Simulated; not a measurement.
**RhCl3 monolayer in a perpendicular field**

Aim: how the RhCl3 monolayer screens a field along its normal, and what the field does to its bands. A positive field points along +c.

Method: plane-wave DFT, PBE-D3(BJ), built-in PAW.

**1. Set-up**

The cell holds 8 atoms: 6 Cl and 2 Rh. Cell: a = 6.052 Å, b = 6.052 Å, c = 36.559 Å, α = 90.0°, β = 90.0°, γ = 120.0°. Vacuum lies along c.

**2. Relaxation**

The starting cell is a guess, so the in-plane lattice and the atoms are relaxed first, with the slab cut off from its images along the normal.

File input.yaml:

```yaml
crystal:
  lattice:
    - [6.0515, 0.0, 0.0]
    - [-3.02575, 5.240752731, 0.0]
    - [0.0, 0.0, 36.5594840013]
  atoms:
    - { symbol: Cl, position: [0.64, 0.0, 0.4622603535] }
    - { symbol: Cl, position: [0.0, 0.64, 0.4622603535] }
    - { symbol: Cl, position: [0.36, 0.36, 0.4622603535] }
    - { symbol: Rh, position: [0.3333333333, 0.6666666667, 0.5] }
    - { symbol: Rh, position: [0.6666666667, 0.3333333333, 0.5] }
    - { symbol: Cl, position: [0.36, 0.0, 0.5377396465] }
    - { symbol: Cl, position: [0.0, 0.36, 0.5377396465] }
    - { symbol: Cl, position: [0.64, 0.64, 0.5377396465] }
  periodic: [true, true, false]
kpoints:
  mp_grid: { grid: [6, 6, 1] }
hamiltonian:
  xc: pbe
  dispersion: d3bj
scf:
  occupations: { method: fermi_dirac, width: 0.05 }
  convergence: { dr2_threshold: 1.0e-09 }
relax:
  f_tol: 0.004
  max_steps: 90
  cell: {}
output:
  write_potential: true
  write_density: true
  volumetric_format: npy
```

Run with:

```
$ dft run input.yaml --threads 2 --pin off --max-ram 3072MiB --backend cpu --events-out ev --progress --plain --runs-dir out
```

Numbers of over 12 decimals in the logs are rounded to 6 here.

The program printed:

```text
Warning: relax.cell: scf.convergence.dr2_threshold = 1e-9 eV is looser than the 4.91387113866e-10 eV advised for a relaxation that steers and ends on the stress (1e-10 eV for each atom of the cell: 8, times the square of relax.cell.stress_2d_tol = 0.05 N/m over 12.8 Å (the atoms' height at the walk's start and 5 Å past either face), 3.919e-2 GPa, over a crystal's default 0.05). What an SCF threshold leaves in a stress goes as its square root, and in the free energy as the threshold itself, and one threshold admits the most on a small cell: [figures from the program's tests cut] Set scf.convergence.dr2_threshold to 4.91387113866e-10 eV or tighter. [rest of the remark cut]
Engine: dft, x86_64-unknown-linux-gnu
Pseudopotentials: kind: paw
Pseudopotential: Cl, paw, valence charge 7, recommended cutoff 420 eV (normal), Cl.paw
Pseudopotential: Rh, paw, valence charge 17, recommended cutoff 420 eV (normal), Rh.paw
Functional definition: PBE
  parameter kappa = 0.804
  parameter beta = 0.066725
  exchange = pbe_x(kappa = kappa, mu = beta*pi^2/3)
  correlation = pbe_c(beta = beta)
Crystal: 8 atoms, lattice volume = 1159.463 Å³
Basis set: ecut = 420 eV, 22605 PW (Γ), exchange–correlation on 90×90×500 points (8 copies of the dense FFT grid, shifted against one another)
Bands: 46, of which v1, the nominal top of the filled ones, is band 38 counted from 1 (37 counted from 0)
Symmetry: 12 space group operations
Space group: P-31m (ITA 162), of the structure as read, at distance tolerance 1.1e-4 Å
k-points: 7 of 36
Non-local potential: Cl, projectors of the file, l = 0: 2, l = 1: 2, l = 2: 2
Non-local potential: Rh, projectors of the file, l = 0: 3, l = 1: 2, l = 2: 2, l = 3: 1
PAW form: soft (Blöchl's): semilocal exchange-correlation on the pseudo side does not see the compensation charge
PAW one-centre angular grid: Cl, 110 points (default); XC on 64 Gauss nodes
PAW one-centre angular grid: Rh, 590 points (default); XC on 64 Gauss nodes
Initial density: superposition of atomic densities (neutral atoms: chi_scale 0, normalization atom), corrected by the library's trained network
Initial wavefunctions: pseudopotential atomic-orbital guess
Functional: x = pbe(κ = 0.804, μ = 0.219515), c = pbe(β = 0.066725)
SCF iter   1: F=—  HF=-19289.199689 eV  |F-HF|=—  |Δ(HF+E_count)|=         —  Δρ=1.33e-3  dr2=2.56e-2  ethr=1.77e-3  ⟨swp⟩=19.0  Hψ=2147  notcnv=0
preconditioner: auto → Resta (q_TF=auto, 1.732 Å⁻¹)  ε∞=1.8  [insulator: Δε(μ)=1.567 eV  Ē_g=9.412 eV  σ=0.050 eV  W_gap=1.00  n_scr=110 (ndim 8)  ℏωp=8.4 eV  f_vac=0.820  D(μ)=0.00/eV (n_scr^D=0)  ε∞_Penn≈1.8  vacuum switching on, ρ_ref=6.4e-3 e/Å³]
SCF iter   2: F=—  HF=-19289.202317 eV  |F-HF|=—  |Δ(HF+E_count)|=   2.63e-3  Δρ=1.28e-3  dr2=2.59e-2  ethr=3.37e-5  ⟨swp⟩=4.9  Hψ=898  notcnv=0
SCF iter   3: F=—  HF=-19289.199032 eV  |F-HF|=—  |Δ(HF+E_count)|=   3.28e-3  Δρ=3.80e-4  dr2=2.75e-3  ethr=3.37e-5  ⟨swp⟩=2.3  Hψ=551  notcnv=0
SCF iter   4: F=—  HF=-19289.199228 eV  |F-HF|=—  |Δ(HF+E_count)|=   1.96e-4  Δρ=9.44e-5  dr2=1.36e-4  ethr=3.62e-6  ⟨swp⟩=3.3  Hψ=645  notcnv=0
SCF iter   5: F=—  HF=-19289.199295 eV  |F-HF|=—  |Δ(HF+E_count)|=   6.72e-5  Δρ=2.89e-5  dr2=1.29e-5  ethr=1.79e-7  ⟨swp⟩=2.7  Hψ=713  notcnv=0
SCF iter   6: F=—  HF=-19289.199270 eV  |F-HF|=—  |Δ(HF+E_count)|=   2.57e-5  Δρ=8.09e-6  dr2=8.01e-7  ethr=1.69e-8  ⟨swp⟩=2.3  Hψ=568  notcnv=0
SCF iter   7: F=—  HF=-19289.199198 eV  |F-HF|=—  |Δ(HF+E_count)|=   7.17e-5  Δρ=2.35e-6  dr2=7.64e-8  ethr=1.05e-9  ⟨swp⟩=2.9  Hψ=679  notcnv=0
SCF iter   8: F=—  HF=-19289.199198 eV  |F-HF|=—  |Δ(HF+E_count)|=   2.14e-7  Δρ=4.11e-7  dr2=1.20e-9  ethr=1.01e-10  ⟨swp⟩=2.9  Hψ=642  notcnv=0
SCF iter   9: F=-19289.199198 eV  HF=-19289.199198 eV  |F-HF|=3.20e-10  |Δ(HF+E_count)|=   2.18e-8  Δρ=1.08e-7  dr2=2.23e-10  ethr=1.32e-12  ⟨swp⟩=10.7  Hψ=2442  notcnv=0
SCF 1 converged in 9 iterations: F = -19289.199198 eV  dr2 = 2.23e-10
  greatest PAW one-centre occupation: 1.000 electrons in one spin orbital (limit 2), on the Rh atom at site 4 (counted from 0), in its partial waves of l = 0
relax step   1: F+E_penalty+E_count = -19289.19919799 eV  Δ(F+E_penalty+E_count) = +0.000e0 eV  max|allowed force component| = 4.679e-1 eV/Å  Δτ_max = 0.0000 Å  P = -1.286 N/m  Ω = 1159.463 Å³  fix = [c, alpha, beta]  reactions: c -0.000 N/m  (9 SCF iters, accepted)
Crystal: 8 atoms, lattice volume = 1147.200 Å³
Basis set: ecut = 420 eV, 22317 PW (Γ), exchange–correlation on 90×90×500 points (8 copies of the dense FFT grid, shifted against one another)
Initial density: handed on by an earlier stage of this run
Initial wavefunctions: those handed on with the density
iter 1 solved again at ethr=1.36e-4 eV; its pass at ethr=3.10e-3 eV (dr2=1.03e-1 eV) is discarded
SCF iter   1: F=—  HF=-19289.314950 eV  |F-HF|=—  |Δ(HF+E_count)|=         —  Δρ=5.02e-3  dr2=1.03e-1  ethr=1.36e-4  ⟨swp⟩=3.4  Hψ=1833  notcnv=0
preconditioner: auto → Resta (q_TF=auto, 1.735 Å⁻¹)  ε∞=1.8  [insulator: Δε(μ)=1.732 eV  Ē_g=9.550 eV  σ=0.050 eV  W_gap=1.00  n_scr=110 (ndim 8)  ℏωp=8.5 eV  f_vac=0.827  D(μ)=0.00/eV (n_scr^D=0)  ε∞_Penn≈1.8  vacuum switching on, ρ_ref=6.6e-3 e/Å³]
SCF iter   2: F=—  HF=-19289.289519 eV  |F-HF|=—  |Δ(HF+E_count)|=   2.54e-2  Δρ=2.14e-3  dr2=1.95e-2  ethr=1.36e-4  ⟨swp⟩=3.0  Hψ=510  notcnv=0
SCF iter   3: F=—  HF=-19289.287763 eV  |F-HF|=—  |Δ(HF+E_count)|=   1.76e-3  Δρ=9.10e-4  dr2=1.45e-2  ethr=2.57e-5  ⟨swp⟩=3.1  Hψ=709  notcnv=0
SCF iter   4: F=—  HF=-19289.285680 eV  |F-HF|=—  |Δ(HF+E_count)|=   2.08e-3  Δρ=3.26e-4  dr2=1.55e-3  ethr=1.91e-5  ⟨swp⟩=2.4  Hψ=571  notcnv=0
SCF iter   5: F=—  HF=-19289.285492 eV  |F-HF|=—  |Δ(HF+E_count)|=   1.88e-4  Δρ=8.21e-5  dr2=6.62e-5  ethr=2.04e-6  ⟨swp⟩=2.6  Hψ=451  notcnv=0
SCF iter   6: F=—  HF=-19289.285531 eV  |F-HF|=—  |Δ(HF+E_count)|=   3.95e-5  Δρ=1.17e-5  dr2=1.29e-6  ethr=8.72e-8  ⟨swp⟩=2.4  Hψ=613  notcnv=0
SCF iter   7: F=—  HF=-19289.285438 eV  |F-HF|=—  |Δ(HF+E_count)|=   9.30e-5  Δρ=2.51e-6  dr2=6.56e-8  ethr=1.70e-9  ⟨swp⟩=2.9  Hψ=703  notcnv=0
SCF iter   8: F=—  HF=-19289.285438 eV  |F-HF|=—  |Δ(HF+E_count)|=   5.60e-8  Δρ=7.72e-7  dr2=5.21e-9  ethr=8.63e-11  ⟨swp⟩=2.9  Hψ=594  notcnv=0
SCF iter   9: F=-19289.285438 eV  HF=-19289.285438 eV  |F-HF|=9.90e-10  |Δ(HF+E_count)|=   1.13e-8  Δρ=1.18e-7  dr2=1.48e-10  ethr=1.32e-12  ⟨swp⟩=10.7  Hψ=2485  notcnv=0
SCF 2 converged in 9 iterations: F = -19289.285438 eV  dr2 = 1.48e-10
[...]
SCF iter   4: F=—  HF=-19289.316907 eV  |F-HF|=—  |Δ(HF+E_count)|=   3.28e-4  Δρ=1.23e-4  dr2=2.22e-4  ethr=2.87e-6  ⟨swp⟩=2.0  Hψ=482  notcnv=0
SCF iter   5: F=—  HF=-19289.316881 eV  |F-HF|=—  |Δ(HF+E_count)|=   2.64e-5  Δρ=3.03e-5  dr2=7.01e-6  ethr=2.92e-7  ⟨swp⟩=2.7  Hψ=531  notcnv=0
SCF iter   6: F=—  HF=-19289.316840 eV  |F-HF|=—  |Δ(HF+E_count)|=   4.13e-5  Δρ=5.97e-6  dr2=4.10e-7  ethr=9.22e-9  ⟨swp⟩=2.6  Hψ=646  notcnv=0
SCF iter   7: F=—  HF=-19289.316840 eV  |F-HF|=—  |Δ(HF+E_count)|=   1.07e-7  Δρ=1.17e-6  dr2=9.90e-9  ethr=5.39e-10  ⟨swp⟩=2.6  Hψ=590  notcnv=0
SCF iter   8: F=-19289.316840 eV  HF=-19289.316840 eV  |F-HF|=1.91e-9  |Δ(HF+E_count)|=   1.26e-8  Δρ=2.00e-7  dr2=5.69e-10  ethr=1.32e-12  ⟨swp⟩=11.1  Hψ=2629  notcnv=0
SCF 3 converged in 8 iterations: F = -19289.316840 eV  dr2 = 5.69e-10
relax step   3: F+E_penalty+E_count = -19289.31683964 eV  Δ(F+E_penalty+E_count) = -3.140e-2 eV  max|allowed force component| = 1.516e-2 eV/Å  Δτ_max = 0.0535 Å  P = -0.167 N/m  Ω = 1146.171 Å³  energy of the carried Pulay correction = +3.535e-4 eV  fix = [c, alpha, beta]  reactions: c -0.000 N/m  (8 SCF iters, accepted)
[...]
relax step   4: F+E_penalty+E_count = -19289.31829231 eV  Δ(F+E_penalty+E_count) = -1.453e-3 eV  max|allowed force component| = 2.842e-3 eV/Å  Δτ_max = 0.0053 Å  P = -0.084 N/m  Ω = 1141.080 Å³  energy of the carried Pulay correction = +4.900e-4 eV  fix = [c, alpha, beta]  reactions: c -0.000 N/m  (8 SCF iters, accepted)
[...]
relax step   5: F+E_penalty+E_count = -19289.31860127 eV  Δ(F+E_penalty+E_count) = -3.090e-4 eV  max|allowed force component| = 9.908e-4 eV/Å  Δτ_max = 0.0022 Å  P = +0.002 N/m  Ω = 1137.815 Å³  energy of the carried Pulay correction = +5.778e-4 eV  fix = [c, alpha, beta]  reactions: c +0.000 N/m  (7 SCF iters, accepted)
Initial wavefunctions: pseudopotential atomic-orbital guess (no wavefunctions were taken with the density)
iter 1 solved again at ethr=5.52e-7 eV; its pass at ethr=3.10e-3 eV (dr2=4.19e-4 eV) is discarded
SCF iter   1: F=—  HF=-19289.318066 eV  |F-HF|=—  |Δ(HF+E_count)|=         —  Δρ=1.40e-5  dr2=3.18e-7  ethr=5.52e-7  ⟨swp⟩=5.3  Hψ=3329  notcnv=0  defer=1
eigensolver tolerance schedule: the retry pair's looser diagonalisation over-reported the residual by 1318.53 of it (diagonalisation noise at 0.31 of the residual, at the tolerance the schedule requests for it); recorded, not acted on — ethr = c·dr2/N_el stays at c = 1.0e-1
preconditioner: auto → Resta (q_TF=auto, 1.738 Å⁻¹)  ε∞=1.8  [insulator: Δε(μ)=1.735 eV  Ē_g=9.592 eV  σ=0.050 eV  W_gap=1.00  n_scr=110 (ndim 8)  ℏωp=8.5 eV  f_vac=0.825  D(μ)=0.00/eV (n_scr^D=0)  ε∞_Penn≈1.8  vacuum switching on, ρ_ref=6.7e-3 e/Å³]
SCF iter   2: F=—  HF=-19289.318015 eV  |F-HF|=—  |Δ(HF+E_count)|=   5.15e-5  Δρ=6.34e-6  dr2=9.09e-8  ethr=4.18e-10  ⟨swp⟩=4.3  Hψ=984  notcnv=0
SCF iter   3: F=—  HF=-19289.318015 eV  |F-HF|=—  |Δ(HF+E_count)|=   5.59e-8  Δρ=2.99e-6  dr2=8.29e-8  ethr=1.20e-10  ⟨swp⟩=3.0  Hψ=600  notcnv=0
SCF iter   4: F=—  HF=-19289.318015 eV  |F-HF|=—  |Δ(HF+E_count)|=   2.82e-9  Δρ=1.11e-6  dr2=6.86e-9  ethr=1.09e-10  ⟨swp⟩=3.0  Hψ=620  notcnv=0
iter 5 met the thresholds in force, and the SCF goes on: an eigenvalue changes by 1.26 meV, over its tolerance of 1.04 meV (output.eigenvalues, Limitations)
SCF iter   5: F=-19289.318015 eV  HF=-19289.318015 eV  |F-HF|=1.09e-9  |Δ(HF+E_count)|=   3.96e-9  Δρ=3.27e-7  dr2=2.67e-10  ethr=1.32e-12  ⟨swp⟩=27.6  Hψ=3117  notcnv=0
SCF iter   6: F=-19289.318015 eV  HF=-19289.318015 eV  |F-HF|=9.82e-11  |Δ(HF+E_count)|=   1.15e-9  Δρ=5.67e-8  dr2=9.96e-12  ethr=1.00e-12  ⟨swp⟩=18.9  Hψ=2001  notcnv=0
SCF 6 converged in 6 iterations: F = -19289.318015 eV  dr2 = 9.96e-12
relax step   6: F+E_penalty+E_count = -19289.31801484 eV  Δ(F+E_penalty+E_count) = +5.864e-4 eV  max|allowed force component| = 1.042e-3 eV/Å  Δτ_max = 0.0000 Å  P = +0.002 N/m  Ω = 1137.815 Å³  fix = [c, alpha, beta]  reactions: c +0.000 N/m  stress off target by 2.28e-3 N/m on what of the cell is left free  SCF on the basis re-selected at this cell (its energy is not comparable with the rows above)  (6 SCF iters)
basis re-selected at this cell: Δ(F+E_penalty+E_count) = +5.864e-4 eV, ΔP = +0.000 N/m vs the last step (what re-selecting the basis moved, of the pressure what is left beyond the Pulay correction that the steps carried, after the strain that the cell walked since its last selection, with what the two solves' SCF thresholds leave and, on support functions, any second-order correction that the steps lacked; it is no m [...]
SCF converged after 6 iterations
an eigenvalue changed by more than its tolerance at an iteration that met the thresholds in force, so the SCF went on 1 time: the last check found none over its tolerance
Free energy (F): -19289.318015 eV
Harris-Foulkes:  -19289.318015 eV  (|F-HF|=9.82e-11)
Internal energy: -19289.318015 eV  (E = F + TS)
E sigma→0 (E₀):  -19289.318015 eV
Entropy (-TS):   -0.000000 eV (-0.000 meV/atom)
Fermi energy:    -5.721108 eV
--- Per-component energies (eV) ---
  E_band       = -1673.392900
  E_kinetic    = 2109.419228
  E_local      = -139469.771143  (includes V_loc(G=0)·N_el)
  E_nonlocal   = 881.919686
  E_hartree    = 68306.309470
  E_xc         = -1082.181897
  E_vxc        = -1283.515030  (∫ρ·V_xc dr)
  E_paw        = -11129.952910  (= ΣΔE_a)
  E_vpaw       = -524.066980  (= ΣTr[D̂ρ^β])
  E_aug_tail   = 0.002254  (compensation charges beyond the density's cutoff)
  E_ewald      = 61096.374130
  E_disp       = -1.436834  (pairwise vdW)
  E_smearing   = -0.000000  (= −TS)
  E_closure    = -0.000000  (closes the sum)
  Σ components = -19289.318015   (vs F -19289.318015, Δ=0.00e0)
--- Forces (eV/Å), atoms counted from 1 ---
  atom   1  Cl    -0.00012242     0.00000000    -0.00104210
  atom   2  Cl     0.00006121    -0.00010602    -0.00104210
  atom   3  Cl     0.00006121     0.00010602    -0.00104210
  atom   4  Rh    -0.00000000     0.00000000    -0.00000000
  atom   5  Rh    -0.00000000    -0.00000000     0.00000000
  atom   6  Cl     0.00012242    -0.00000000     0.00104210
  atom   7  Cl    -0.00006121     0.00010602     0.00104210
  atom   8  Cl    -0.00006121    -0.00010602     0.00104210
  max |Σ_I F_I| component: 4.12e-18 eV/Å
--- 2D stress c σ (N/m, compression-positive) ---
        0.002283       0.000000      -0.000000
        0.000000       0.002283       0.000000
       -0.000000       0.000000       0.000000
  P = ½ c Tr σ = 0.0023 N/m
--- Band table (eV; the first three rows and the last of 7) ---
  k-point 0: bands = [... 34 lower, -7.2002, -6.9644, -6.7460, -6.7460, -4.7786, -4.7786, -4.4876, -4.4876, ... 4 higher]
  k-point 1: bands = [... 34 lower, -7.1010, -6.8706, -6.7721, -6.7121, -4.7839, -4.7592, -4.6166, -4.5115, ... 4 higher]
  k-point 2: bands = [... 34 lower, -7.1132, -6.8276, -6.7291, -6.6051, -4.7823, -4.7769, -4.6775, -4.5888, ... 4 higher]
  k-point 6: bands = [... 34 lower, -7.0395, -6.8939, -6.6993, -6.6993, -4.8066, -4.7050, -4.7050, -4.4888, ... 4 higher]
  the weakly bound empty levels are not read free of the cell's end (no_gap_told)
--- Relaxed structure (5 steps of the walk, 5 accepted, 1 SCFs on fresh bases) ---
  F+E_penalty+E_count = -19289.31801484 eV   max|allowed force component| = 1.042e-3 eV/Å   (the final SCF, on the basis selected at the relaxed cell)
  cell:  # Å, volume = 1137.8150 Å³
    - [5.994742, 0.0, 0]
    - [-2.997371, 5.191599, 0]
    - [0, 0, 36.5594840013]
  atoms:
    - { symbol: Cl, position: [0.649504, -5.120257555805716e-19, 0.464025] }
    - { symbol: Cl, position: [-5.551115123125783e-17, 0.649504, 0.464025] }
    - { symbol: Cl, position: [0.350496, 0.350496, 0.464025] }
    - { symbol: Rh, position: [0.333333, 0.666667, 0.5] }
    - { symbol: Rh, position: [0.666667, 0.333333, 0.5] }
    - { symbol: Cl, position: [0.350496, -5.120257555805771e-19, 0.535975] }
    - { symbol: Cl, position: [0, 0.350496, 0.535975] }
    - { symbol: Cl, position: [0.649504, 0.649504, 0.535975] }
```

Elapsed: 62 s, on 2 threads of Intel Xeon Platinum 8488C (Sapphire Rapids), shared host; peak memory 1.4 GiB; 2 min of CPU time.

Relaxation path:

```
step  energy less that of the first step (eV)  largest force component (eV/Å)  volume (Å³)
   1                                   0.0000                          0.4679      1159.46
   2                                  -0.0862                          0.2150      1147.20
   3                                  -0.1176                          0.0152      1146.17
   4                                  -0.1191                          0.0028      1141.08
   5                                  -0.1194                          0.0010      1137.82
  6*                                  -0.1188                          0.0010      1137.82
```

Relaxation steps marked * repeat the geometry before them on a plane-wave basis chosen anew for their cell, so energy and pressure can jump there.

Forces are held to the 12 operations that the run works with; a distortion that breaks them can't arise in this run.

```
cell as run  before  after  change
      a (Å)   6.052  5.995  -0.9 %
      b (Å)   6.052  5.995  -0.9 %
```

The atoms that moved most (Å, along periodic axes as changes of fractional coordinates times the final cell, across vacuum about the mean position):

```
atom      dx      dy      dz  length
 Cl6  -0.057   0.000  -0.064   0.086
 Cl7   0.028  -0.049  -0.064   0.086
 Cl8   0.028   0.049  -0.064   0.086
 Cl1   0.057   0.000   0.064   0.086
 Cl3  -0.028  -0.049   0.064   0.086
 Cl2  -0.028   0.049   0.064   0.086
```

The relaxed structure:

```cif
data_structure
_symmetry_space_group_name_H-M 'P 1'
_symmetry_Int_Tables_number 1
_cell_length_a 5.9947
_cell_length_b 5.9947
_cell_length_c 36.5595
_cell_angle_alpha 90.000
_cell_angle_beta 90.000
_cell_angle_gamma 120.000
_cell_volume 1137.81
loop_
_atom_site_label
_atom_site_type_symbol
_atom_site_fract_x
_atom_site_fract_y
_atom_site_fract_z
_atom_site_occupancy
Cl1 Cl 0.64950 0.00000 0.46402 1
Cl2 Cl 0.00000 0.64950 0.46402 1
Cl3 Cl 0.35050 0.35050 0.46402 1
Rh4 Rh 0.33333 0.66667 0.50000 1
Rh5 Rh 0.66667 0.33333 0.50000 1
Cl6 Cl 0.35050 0.00000 0.53598 1
Cl7 Cl 0.00000 0.35050 0.53598 1
Cl8 Cl 0.64950 0.64950 0.53598 1
```

The lattice constant a goes from 6.052 to 5.995 Å.

[end of part 1 of 2]

[Logs are printed without paths, hosts, clocks, repeated set-up lines and the standing remarks that a program may print on its own settings, such as how far it seeks lower states.]

[Hosts, paths, dates, database ids (printed as entryN), source tags and the programs' standing remarks are cut or masked in the printed files.]

[Maps of the electrostatic potential energy from the program leave out the sawtooth potential of an applied field or a dipole correction, so their vacuum need not be flat; planar profiles and work functions include it.]
